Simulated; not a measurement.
# Pd(100) / 4.25 Å vacuum / Pd(100): current against voltage, part 2 of 2

How does Pd(100) / 4.25 Å vacuum / Pd(100) conduct as the bias rises, and where does the voltage fall?

unnamed code; plane-wave DFT, PBE, PAW files; density and current solved under bias between two reservoirs (Landauer), atoms on ideal sites; PAW set soft_1.

So far: Starting point; The bias sweep.

**2. The bias sweep (continued)**

ELF in the ca plane at fractional y = 0.000, with atoms of Pd within 0.2 Å of it. It is the smooth field of the valence electrons, not physical close to the nuclei.

Ten even steps from '0' (0.00) to '9' (0.45), each cell a mean:
```
96433348857953333597688433347966984210000000
85433446888744334478986443345888953210000000
54444444566444444446654444444566543210000000
44444444444444444444444444444444432110000000
44444444454444444444544444444445432110000000
64444445788544444468875444444688753210000000
96433347878853333588787433346977973210000000
97433359756963333696579533347855884210000000
```
Columns run along c (16.0 Å, from fractional 0.72 to 0.97 of the cell), rows up along a (2.8 Å). Atoms in or near the plane, at fractional coordinates: Pd at (0.77, 0.00), Pd at (0.83, 0.00), Pd at (0.89, 0.00).

Valence density in the ca plane at fractional y = 0.000, with atoms of Pd within 0.2 Å of it. It is the smooth field of the valence electrons, not physical close to the nuclei.

Ten even steps from '0' (0 e/Å³) to '9' (16 e/Å³), each cell a mean:
```
20000001586100000026851000000377300000000000
10000000132000000002310000000123100000000000
00000000000000000000000000000000000000000000
00000000000000000000000000000000000000000000
00000000000000000000000000000000000000000000
00000000111000000001110000000011000000000000
20000000364100000014630000000255200000000000
30000001697200000027961000000499400000000000
```
Columns run along c (16.0 Å, from fractional 0.72 to 0.97 of the cell), rows up along a (2.8 Å). Atoms in or near the plane, at fractional coordinates: Pd at (0.77, 0.00), Pd at (0.83, 0.00), Pd at (0.89, 0.00).

Electrostatic potential energy in the ca plane at fractional y = 0.000, with atoms of Pd within 0.2 Å of it. With pseudopotentials it is smooth inside the atoms' cores, unlike the true potential.

Values in eV, 5 rows by 16 columns, each cell a mean:
```
 -2  17   4 -39   3  17  -2 -38   8  17  -6 -35  11  19  19  19
 12  16  14   0  14  16  13   0  15  16  11   1  17  19  19  19
 16  15  16  13  16  15  16  13  16  15  15  13  18  19  19  19
  8  16  11 -15  11  16   8 -14  13  16   6 -12  15  19  19  19
 -6  18   0 -45   0  18  -5 -44   5  18 -11 -42  10  19  19  19
```
Columns run along c (16.0 Å, from fractional 0.72 to 0.97 of the cell; values clipped at the 3rd and 97th percentile), rows up along a (2.8 Å). Atoms in or near the plane, at fractional coordinates: Pd at (0.77, 0.00), Pd at (0.83, 0.00), Pd at (0.89, 0.00).

The biased cycles converged, and the potential of a lead differs from one period to the next by at most 76 meV, more than the few hundredths of an eV wanted.

By hand: at 2 V the transmission averages 0.192 per spin between −V/2 and V/2, so I ≈ G0 T V = 7.748×10⁻⁵ S × 0.192 × 2 V = 3.0e-5 A, against 3.0e-5 A from the program's sum.

**3. Differences of the sweep**

This step: plane-wave DFT, PBE, PAW files; density and current solved under bias between two reservoirs (Landauer), differences of the sweep; PAW set soft_1.

The dI/dV by differences by bias:

| bias (V) | dI/dV by differences (G0 a cell) |
| --- | --- |
| 0.150 | 0.196 |
| 0.450 | 0.210 |
| 0.800 | 0.215 |
| 1.250 | 0.189 |
| 1.750 | 0.158 |

**4. The same junction, with changed settings**

A repeat with a deliberate mistake in the input, to see how the program answers it.

This step: plane-wave DFT, PBE, PAW files; density and current solved under bias between two reservoirs (Landauer), atoms on ideal sites; changed: kpoints.mp_grid.kspacing = 0.3.

Input file input.yaml:

```yaml
crystal:
  lattice:
    - [2.7505039575, 0.0, 0.0]
    - [0.0, 2.7505039575, 0.0]
    - [0.0, 0.0, 64.9276]
  atoms:
    - { symbol: Pd, position: [0.0, 0.0, 0.1078123941] }
    - { symbol: Pd, position: [0.5, 0.5, 0.1377672977] }
    - { symbol: Pd, position: [0.0, 0.0, 0.1677222013] }
    - { symbol: Pd, position: [0.5, 0.5, 0.197677105] }
    - { symbol: Pd, position: [0.0, 0.0, 0.2276320086] }
    - { symbol: Pd, position: [0.5, 0.5, 0.2575869122] }
    - { symbol: Pd, position: [0.0, 0.0, 0.2875418158] }
    - { symbol: Pd, position: [0.5, 0.5, 0.3174967194] }
    - { symbol: Pd, position: [0.0, 0.0, 0.347451623] }
    - { symbol: Pd, position: [0.5, 0.5, 0.3774065267] }
    - { symbol: Pd, position: [0.0, 0.0, 0.4073614303] }
    - { symbol: Pd, position: [0.5, 0.5, 0.4373163339] }
    - { symbol: Pd, position: [0.0, 0.0, 0.4672712375] }
    - { symbol: Pd, position: [0.0, 0.0, 0.5327287625] }
    - { symbol: Pd, position: [0.5, 0.5, 0.5626836661] }
    - { symbol: Pd, position: [0.0, 0.0, 0.5926385697] }
    - { symbol: Pd, position: [0.5, 0.5, 0.6225934733] }
    - { symbol: Pd, position: [0.0, 0.0, 0.652548377] }
    - { symbol: Pd, position: [0.5, 0.5, 0.6825032806] }
    - { symbol: Pd, position: [0.0, 0.0, 0.7124581842] }
    - { symbol: Pd, position: [0.5, 0.5, 0.7424130878] }
    - { symbol: Pd, position: [0.0, 0.0, 0.7723679914] }
    - { symbol: Pd, position: [0.5, 0.5, 0.802322895] }
    - { symbol: Pd, position: [0.0, 0.0, 0.8322777987] }
    - { symbol: Pd, position: [0.5, 0.5, 0.8622327023] }
    - { symbol: Pd, position: [0.0, 0.0, 0.8921876059] }
kpoints:
  mp_grid: { grid: [7, 7, 1], kspacing: 0.3 }
hamiltonian:
  xc: pbe
  pseudopotentials: { kind: paw, paw: { folder: soft_1 } }
scf:
  occupations: { method: fermi_dirac, width: 0.1 }
  max_iter: 80
output:
  current_voltage:
    leads: [[5, 7], [18, 20]]
    bias: [0.3, 0.6, 1.0, 1.5, 2.0]
    kmesh: [16, 16]
    de: 0.036
    electrode_ends: [12, 13]
  write_potential: true
  write_density: true
  volumetric_format: npy
```

Launch:

```
$ dft run input.yaml --threads 4 --pin off --max-ram 15360MiB --backend cpu --events-out ev --progress --plain --runs-dir out
```

Numbers of over 12 decimals in the logs are rounded to 6 here.

The program printed:

```text
Error: invalid value for `kpoints.mp_grid.kspacing`: mutually exclusive with `grid` — set one or the other
```

Wall time 0.05 s (4 threads of Arm Neoverse V1, shared host); peak memory 0.055 GiB.

The input was rejected at the start.

The program's message: “Error: invalid value for `kpoints.mp_grid.kspacing`: mutually exclusive with `grid` — set one or the other”

The change that led to it: kpoints.mp_grid.kspacing = 0.3.

**5. Results**

* conductance at 0 V: 2.2e14 S/m²
* current density at 0.3 V: 6.03e13 A/m²
* current density at 0.6 V: 1.25e14 A/m²
* current density at 1 V: 2.13e14 A/m²
* current density at 1.5 V: 3.10e14 A/m²
* current density at 2 V: 3.90e14 A/m²
* voltage drop at 2 V: 1.87 V

The junction passes 3.9e14 A/m² at 2 V and has a conductance of 2.2e14 S/m² at 0 V. With 0.21 G0 per surface cell the junction lies between tunnelling and contact. 93.5 % of the bias falls between the cuts in the two leads at 2 V, the rest at the reservoirs. I/V changes by a factor of 0.97 from 0.3 to 2 V: the curve is close to ohmic. At such a bias the atoms are still frozen at their places and the functional is that of the ground state; both are approximations. The leads' potential fails to repeat by up to 76 meV, more than the few hundredths of an eV wanted. On every other k-point the current differs by up to 3.9 % (at 0.6 V), a sign, though no proof, that the mesh serves.

[Logs are printed without paths, hosts, clocks, repeated set-up lines and the standing remarks that a program may print on its own settings, such as how far it seeks lower states.]

[Hosts, paths, dates, database ids (printed as entryN), source tags and the programs' standing remarks are cut or masked in the printed files.]
